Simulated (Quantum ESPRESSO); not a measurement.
# Carriers in GeCl2 (invented, CdI2 type), part 2 of 7

How do electrons and holes move in GeCl2 (invented, CdI2 type)? Find the band edges, their curvature and the transport coefficients against doping.

Quantum ESPRESSO 7.5; DFT PBEsol, scalar-relativistic, plane waves, GBRV ultrasoft pseudopotentials.

So far, gap on the ground-state mesh (eV): step 2 (a first look on a coarse mesh) 2.37.

## (3) Relaxing the structure

Band edges move by tens of meV for each per cent of volume, so cell and ions are relaxed before anything is read from the bands.

Input file relax.in:

```
&CONTROL
  calculation   = 'vc-relax'
  prefix        = 'x'
  outdir        = './tmp'
  pseudo_dir    = './pseudo'
  tprnfor       = .true.
  tstress       = .true.
  forc_conv_thr = 2.0d-05
  etot_conv_thr = 1.0d-07
  nstep         = 40
/
&SYSTEM
  ibrav       = 0
  nat         = 3
  ntyp        = 2
  ecutwfc     = 45.0
  ecutrho     = 270.0
  occupations = 'fixed'
  nbnd        = 16
/
&ELECTRONS
  conv_thr         = 1.0d-11
  mixing_beta      = 0.7
  electron_maxstep = 100
/
&IONS
/
&CELL
  press_conv_thr = 0.1
/
ATOMIC_SPECIES
 Ge     72.6300  Ge.upf
 Cl     35.4500  Cl.upf
CELL_PARAMETERS angstrom
     3.592100064    0.000000000    0.000000000
    -1.796050032    3.110849908    0.000000000
     0.000000000    0.000000000    6.232940000
ATOMIC_POSITIONS crystal
 Ge     0.000000000   0.000000000   0.000000000
 Cl     0.333333333   0.666666667   0.235277000
 Cl     0.666666667   0.333333333   0.764723000
K_POINTS automatic
 9 9 4 0 0 0
```

Started as:

```bash
$ OMP_NUM_THREADS=1 mpirun -n 4 pw.x -nk 4 -in relax.in > relax.out
```

The log of the run:

```text
[banner, memory and clock lines left out]
Program PWSCF v.7.5

     Message from routine setup:
     using ibrav=0 with symmetry is DISCOURAGED, use correct ibrav instead

     G-vector sticks info

     bravais-lattice index     =            0
     lattice parameter (alat)  =       6.7881  a.u.
     unit-cell volume          =     470.0208 (a.u.)^3
     number of atoms/cell      =            3
     number of atomic types    =            2
     number of electrons       =        28.00
     number of Kohn-Sham states=           16
     kinetic-energy cutoff     =      45.0000  Ry
     charge density cutoff     =     270.0000  Ry
     scf convergence threshold =      1.0E-11
     mixing beta               =       0.7000
     number of iterations used =            8  plain     mixing
     energy convergence thresh.=      1.0E-07
     force convergence thresh. =      2.0E-05
     press convergence thresh. =      1.0E-01
     Exchange-correlation= SLA  PW   PSX  PSC
                           (   1   4  10   8   0   0   0)
     nstep                     =           40

     celldm(1)=   6.788085  celldm(2)=   0.000000  celldm(3)=   0.000000
     celldm(4)=   0.000000  celldm(5)=   0.000000  celldm(6)=   0.000000

     crystal axes: (cart. coord. in units of alat)
               a(1) = (   1.000000   0.000000   0.000000 )
               a(2) = (  -0.500000   0.866025   0.000000 )
               a(3) = (   0.000000   0.000000   1.735180 )

     reciprocal axes: (cart. coord. in units 2 pi/alat)
               b(1) = (  1.000000  0.577350 -0.000000 )
               b(2) = (  0.000000  1.154701  0.000000 )
               b(3) = (  0.000000 -0.000000  0.576309 )

     PseudoPot. # 1 for Ge read from file:
     ./pseudo/Ge.upf
     Pseudo is Ultrasoft + core correction, Zval = 14.0
     Using radial grid of  873 points,  6 beta functions with:
                l(1) =   0
                l(2) =   0
                l(3) =   1
                l(4) =   1
                l(5) =   2
                l(6) =   2
     Q(r) pseudized with  8 coefficients,  rinner =    1.400   1.400   1.400
                                                       1.400   1.400

     PseudoPot. # 2 for Cl read from file:
     ./pseudo/Cl.upf
     Pseudo is Ultrasoft + core correction, Zval =  7.0
     Using radial grid of  909 points,  6 beta functions with:
                l(1) =   0
                l(2) =   0
                l(3) =   1
                l(4) =   1
                l(5) =   2
                l(6) =   2
     Q(r) pseudized with  8 coefficients,  rinner =    1.300   1.300   1.300
                                                       1.300   1.300

     atomic species   valence    mass     pseudopotential
     Ge               14.00    72.63000     Ge( 1.00)
     Cl                7.00    35.45000     Cl( 1.00)

     12 Sym. Ops., with inversion, found

   Cartesian axes

     site n.     atom                  positions (alat units)
         1        Ge     tau(   1) = (   0.0000000   0.0000000   0.0000000  )
         2        Cl     tau(   2) = (  -0.0000000   0.5773503   0.4082479  )
         3        Cl     tau(   3) = (   0.5000000   0.2886751   1.3269320  )

     number of k points=    43
                       cart. coord. in units 2pi/alat
        k(    1) = (   0.0000000   0.0000000   0.0000000), wk =   0.0061728
        k(    2) = (   0.0000000   0.0000000   0.1440773), wk =   0.0123457
        k(    3) = (   0.0000000   0.0000000  -0.2881546), wk =   0.0061728
        k(    4) = (   0.0000000   0.1283001   0.0000000), wk =   0.0370370
        k(    5) = (   0.0000000   0.1283001   0.1440773), wk =   0.0370370
        k(    6) = (   0.0000000   0.1283001  -0.2881546), wk =   0.0370370
        k(    7) = (   0.0000000   0.2566001   0.0000000), wk =   0.0370370
        k(    8) = (   0.0000000   0.2566001   0.1440773), wk =   0.0370370
        k(    9) = (   0.0000000   0.2566001  -0.2881546), wk =   0.0370370
        k(   10) = (   0.0000000   0.3849002   0.0000000), wk =   0.0370370
        k(   11) = (   0.0000000   0.3849002   0.1440773), wk =   0.0370370
        k(   12) = (   0.0000000   0.3849002  -0.2881546), wk =   0.0370370
        k(   13) = (   0.0000000   0.5132002   0.0000000), wk =   0.0370370
        k(   14) = (   0.0000000   0.5132002   0.1440773), wk =   0.0370370
        k(   15) = (   0.0000000   0.5132002  -0.2881546), wk =   0.0370370
        k(   16) = (   0.1111111   0.1924501   0.0000000), wk =   0.0370370
[...]
Dense  grid:    35143 G-vectors     FFT dimensions: (  36,  36,  64)

     Smooth grid:    19221 G-vectors     FFT dimensions: (  30,  30,  54)

     Initial potential from superposition of free atoms

     starting charge      27.9992, renormalised to      28.0000

     negative rho (up, down):  2.879E-02 0.000E+00
     Starting wfcs are   17 randomized atomic wfcs

     per-process dynamical memory:    53.7 Mb

     Self-consistent Calculation

     iteration #  1     ecut=    45.00 Ry     beta= 0.70
     Davidson diagonalization with overlap
     ethr =  1.00E-02,  avg # of iterations =  2.2

     Threshold (ethr) on eigenvalues was too large:
     Diagonalizing with lowered threshold

     Davidson diagonalization with overlap
     ethr =  2.20E-04,  avg # of iterations =  2.3

     negative rho (up, down):  2.944E-02 0.000E+00

     total energy              =    -279.72388845 Ry
     estimated scf accuracy    <       0.05139256 Ry

     iteration #  2     ecut=    45.00 Ry     beta= 0.70
     Davidson diagonalization with overlap
     ethr =  1.84E-04,  avg # of iterations =  2.7

     negative rho (up, down):  2.884E-02 0.000E+00

     total energy              =    -279.73439895 Ry
     estimated scf accuracy    <       0.04342603 Ry

     iteration #  3     ecut=    45.00 Ry     beta= 0.70
     Davidson diagonalization with overlap
     ethr =  1.55E-04,  avg # of iterations =  2.1

     negative rho (up, down):  2.858E-02 0.000E+00

     total energy              =    -279.74418950 Ry
     estimated scf accuracy    <       0.00100885 Ry

     iteration #  4     ecut=    45.00 Ry     beta= 0.70
     Davidson diagonalization with overlap
     ethr =  3.60E-06,  avg # of iterations =  4.5

     negative rho (up, down):  2.851E-02 0.000E+00

     total energy              =    -279.74440081 Ry
     estimated scf accuracy    <       0.00006508 Ry

     iteration #  5     ecut=    45.00 Ry     beta= 0.70
     Davidson diagonalization with overlap
     ethr =  2.32E-07,  avg # of iterations =  2.7

     negative rho (up, down):  2.851E-02 0.000E+00

     total energy              =    -279.74441334 Ry
[...]
k(   41) = (  -0.1036317   0.2991589  -0.1439920), wk =   0.0740741
        k(   42) = (  -0.1036317   0.4188224  -0.1439920), wk =   0.0740741
        k(   43) = (  -0.2072633   0.4786542  -0.1439920), wk =   0.0740741

     Dense  grid:    40411 G-vectors     FFT dimensions: (  40,  40,  64)

     Smooth grid:    21951 G-vectors     FFT dimensions: (  32,  32,  54)

     Initial potential from superposition of free atoms

     starting charge      27.9992, renormalised to      28.0000

[...]
Starting wfcs are   17 randomized atomic wfcs

     per-process dynamical memory:    61.5 Mb

     Self-consistent Calculation

[...]
c_bands:  1 eigenvalues not converged
[...]
total energy              =    -279.76359897 Ry
[...]
iteration #  6     ecut=    45.00 Ry     beta= 0.70
     Davidson diagonalization with overlap
     ethr =  5.56E-09,  avg # of iterations =  4.0

[...]
total energy              =    -279.76359981 Ry
     estimated scf accuracy    <       0.00000008 Ry

     iteration #  7     ecut=    45.00 Ry     beta= 0.70
     Davidson diagonalization with overlap
     ethr =  3.01E-10,  avg # of iterations =  3.6

[...]
total energy              =    -279.76359984 Ry
     estimated scf accuracy    <          4.8E-09 Ry

     iteration #  8     ecut=    45.00 Ry     beta= 0.70
     Davidson diagonalization with overlap
     ethr =  1.72E-11,  avg # of iterations =  3.9

     negative rho (up, down):  2.997E-02 0.000E+00

     total energy              =    -279.76359984 Ry
     estimated scf accuracy    <          4.4E-10 Ry

     iteration #  9     ecut=    45.00 Ry     beta= 0.70
     Davidson diagonalization with overlap
     ethr =  1.56E-12,  avg # of iterations =  3.4

     negative rho (up, down):  2.997E-02 0.000E+00

     total energy              =    -279.76359985 Ry
     estimated scf accuracy    <          8.0E-11 Ry

     iteration # 10     ecut=    45.00 Ry     beta= 0.70
     Davidson diagonalization with overlap
     ethr =  2.87E-13,  avg # of iterations =  3.0

     negative rho (up, down):  2.997E-02 0.000E+00

     total energy              =    -279.76359985 Ry
     estimated scf accuracy    <          5.6E-12 Ry

     iteration # 11     ecut=    45.00 Ry     beta= 0.70
     Davidson diagonalization with overlap
     ethr =  1.00E-13,  avg # of iterations =  1.2

     negative rho (up, down):  2.997E-02 0.000E+00

     total energy              =    -279.76359985 Ry
     estimated scf accuracy    <          1.2E-12 Ry

     iteration # 12     ecut=    45.00 Ry     beta= 0.70
     Davidson diagonalization with overlap
     ethr =  1.00E-13,  avg # of iterations =  1.0

     negative rho (up, down):  2.997E-02 0.000E+00

     total energy              =    -279.76359985 Ry
     estimated scf accuracy    <          2.0E-13 Ry

     iteration # 13     ecut=    45.00 Ry     beta= 0.70
     Davidson diagonalization with overlap
     ethr =  1.00E-13,  avg # of iterations =  1.0

     negative rho (up, down):  2.997E-02 0.000E+00

     End of self-consistent calculation

[...]
k =-0.0000-0.0000 0.1440 (  2761 PWs)   bands (ev):

[...]
k = 0.0000 0.0000-0.2880 (  2786 PWs)   bands (ev):

[...]
k =-0.0000 0.1197 0.0000 (  2769 PWs)   bands (ev):

[...]
k =-0.0000 0.1197 0.1440 (  2757 PWs)   bands (ev):

[...]
k =-0.0000 0.2393 0.0000 (  2747 PWs)   bands (ev):

[...]
k =-0.0000 0.2393 0.1440 (  2752 PWs)   bands (ev):

[...]
k =-0.0000 0.3590 0.0000 (  2760 PWs)   bands (ev):

[...]
k =-0.0000 0.3590 0.1440 (  2759 PWs)   bands (ev):

[...]
k =-0.0000 0.4787 0.0000 (  2746 PWs)   bands (ev):

[...]
k =-0.0000 0.4787 0.1440 (  2756 PWs)   bands (ev):

[...]
k =-0.0000 0.4787-0.2880 (  2754 PWs)   bands (ev):

[...]
k = 0.1036 0.1795-0.2880 (  2746 PWs)   bands (ev):

[...]
k = 0.1036 0.2992-0.2880 (  2748 PWs)   bands (ev):

[...]
k = 0.1036 0.4188-0.2880 (  2762 PWs)   bands (ev):

[...]
k = 0.1036 0.5385 0.0000 (  2762 PWs)   bands (ev):

[...]
k = 0.1036 0.5385 0.1440 (  2755 PWs)   bands (ev):

[...]
k = 0.1036 0.5385-0.2880 (  2770 PWs)   bands (ev):

[...]
k = 0.2073 0.3590 0.0000 (  2762 PWs)   bands (ev):

[...]
k = 0.2073 0.3590 0.1440 (  2755 PWs)   bands (ev):

[...]
k = 0.2073 0.3590-0.2880 (  2758 PWs)   bands (ev):

[...]
k = 0.2073 0.4787 0.0000 (  2760 PWs)   bands (ev):

[...]
k = 0.2073 0.4787 0.1440 (  2761 PWs)   bands (ev):

[...]
k = 0.2073 0.4787-0.2880 (  2752 PWs)   bands (ev):

[...]
k = 0.3109 0.5385 0.0000 (  2778 PWs)   bands (ev):

[...]
k = 0.3109 0.5385 0.1440 (  2754 PWs)   bands (ev):

[...]
k = 0.3109 0.5385-0.2880 (  2754 PWs)   bands (ev):

[...]
k =-0.0000 0.1197-0.1440 (  2757 PWs)   bands (ev):

[...]
k =-0.0000 0.2393-0.1440 (  2752 PWs)   bands (ev):

[...]
k =-0.0000 0.3590-0.1440 (  2759 PWs)   bands (ev):

[...]
k =-0.0000 0.4787-0.1440 (  2756 PWs)   bands (ev):

   -21.0971 -21.0871 -21.0856 -21.0805 -21.0765 -11.4709 -11.2522  -4.5797
    -1.6065  -0.2770  -0.1373   0.8709   0.8920   2.2213   6.2385   7.5305

          k =-0.1036 0.2992-0.1440 (  2755 PWs)   bands (ev):

   -21.0934 -21.0877 -21.0849 -21.0824 -21.0789 -11.7554 -11.2784  -4.2133
    -1.0288  -0.3334   0.1650   0.7560   1.0294   2.6802   6.3019   7.0928

          k =-0.1036 0.4188-0.1440 (  2756 PWs)   bands (ev):

   -21.0957 -21.0878 -21.0849 -21.0812 -21.0774 -11.5315 -11.2422  -4.4891
    -1.4604  -0.4578  -0.1549   0.7261   0.9731   2.5134   6.4257   7.4556

          k =-0.2073 0.4787-0.1440 (  2761 PWs)   bands (ev):

   -21.0945 -21.0897 -21.0834 -21.0810 -21.0781 -11.3874 -11.2410  -4.6094
    -1.3732  -0.9347  -0.4176   0.6225   0.9067   2.6602   6.9881   7.4536

     highest occupied, lowest unoccupied level (ev):     2.8450    5.1873

!    total energy              =    -279.76359985 Ry
     estimated scf accuracy    <          1.5E-14 Ry

     The total energy is the sum of the following terms:
     one-electron contribution =    -196.82023065 Ry
     hartree contribution      =     115.01949238 Ry
     xc contribution           =     -76.16451936 Ry
     ewald contribution        =    -121.79834221 Ry

     convergence has been achieved in  13 iterations

     negative rho (up, down):  2.997E-02 0.000E+00

     Forces acting on atoms (cartesian axes, Ry/au):

     atom    1 type  1   force =     0.00000000    0.00000000    0.00000000
     atom    2 type  2   force =     0.00000000    0.00000000    0.00001773
     atom    3 type  2   force =     0.00000000    0.00000000   -0.00001773

     Total force =     0.000025     Total SCF correction =     0.000000

     Computing stress (Cartesian axis) and pressure

     negative rho (up, down):  2.997E-02 0.000E+00
          total   stress  (Ry/bohr**3)                   (kbar)     P=       -0.41
  -0.00000299  -0.00000000  -0.00000000           -0.44       -0.00       -0.00
  -0.00000000  -0.00000299  -0.00000000           -0.00       -0.44       -0.00
   0.00000000   0.00000000  -0.00000248            0.00        0.00       -0.36

     XML data file, charge density, pseudopotentials, collected wavefunctions
```

Elapsed: 1.7 min, on 4 MPI ranks of Arm Neoverse V2, shared host; peak memory 0.11 GiB; 6.9 min of CPU time.

Relaxation path:

```
step  energy less that of the first step (eV)  largest force (eV/Å)  volume (Å³)
   1                                   0.0000                0.9182        69.65
   2                                  -0.1427                0.4721        72.54
   3                                  -0.2190                0.0764        75.66
   4                                  -0.2370                0.1343        77.81
   5                                  -0.2408                0.1699        78.48
   6                                  -0.2466                0.1806        79.31
   7                                  -0.2542                0.1430        80.30
   8                                  -0.2579                0.0682        80.59
   9                                  -0.2588                0.0154        80.36
  10                                  -0.2589                0.0009        80.17
  11                                  -0.2589                0.0014        80.13
  12                                  -0.2589                0.0010        80.12
  13                                  -0.2589                0.0007        80.12
  14                                  -0.2589                0.0005        80.11
  15                                  -0.2610                0.0005        80.11
```

```
conventional cell, symmetrised  before  after   change
                         a (Å)   3.592  3.851   +7.2 %
                         b (Å)   3.592  3.851   +7.2 %
                         c (Å)   6.233  6.237   +0.1 %
              volume (Å³/atom)   23.22  26.70  +15.0 %
```

The relaxed structure:

```cif
data_structure
_symmetry_space_group_name_H-M 'P 1'
_symmetry_Int_Tables_number 1
_cell_length_a 3.8514
_cell_length_b 3.8514
_cell_length_c 6.2366
_cell_angle_alpha 90.000
_cell_angle_beta 90.000
_cell_angle_gamma 120.000
_cell_volume 80.11
loop_
_atom_site_label
_atom_site_type_symbol
_atom_site_fract_x
_atom_site_fract_y
_atom_site_fract_z
_atom_site_occupancy
Ge1 Ge 0.00000 0.00000 0.00000 1
Cl2 Cl 0.33333 0.66667 0.23529 1
Cl3 Cl 0.66667 0.33333 0.76471 1
```

Numbers from this step:

| Property | Result |
| --- | --- |
| free energy | -3806.3777 eV |
| energy per atom | -1268.7926 eV |
| volume per atom | 26.70 Å³ |
| pressure | -0.04133 GPa |
| gap on the ground-state mesh | 2.342 eV |

The relaxation ends with a largest force of 4.6e-4 eV/Å.

(Part 2 of 7 ends here.)

[Launcher and loader lines and one remark on files are left out of these logs.]

[Logs are printed without paths, hosts, clocks, repeated set-up lines and the standing remarks that a program may print on its own settings, such as how far it seeks lower states.]

[Hosts, paths, dates, database ids (printed as entryN), source tags and the programs' standing remarks are cut or masked in the printed files.]
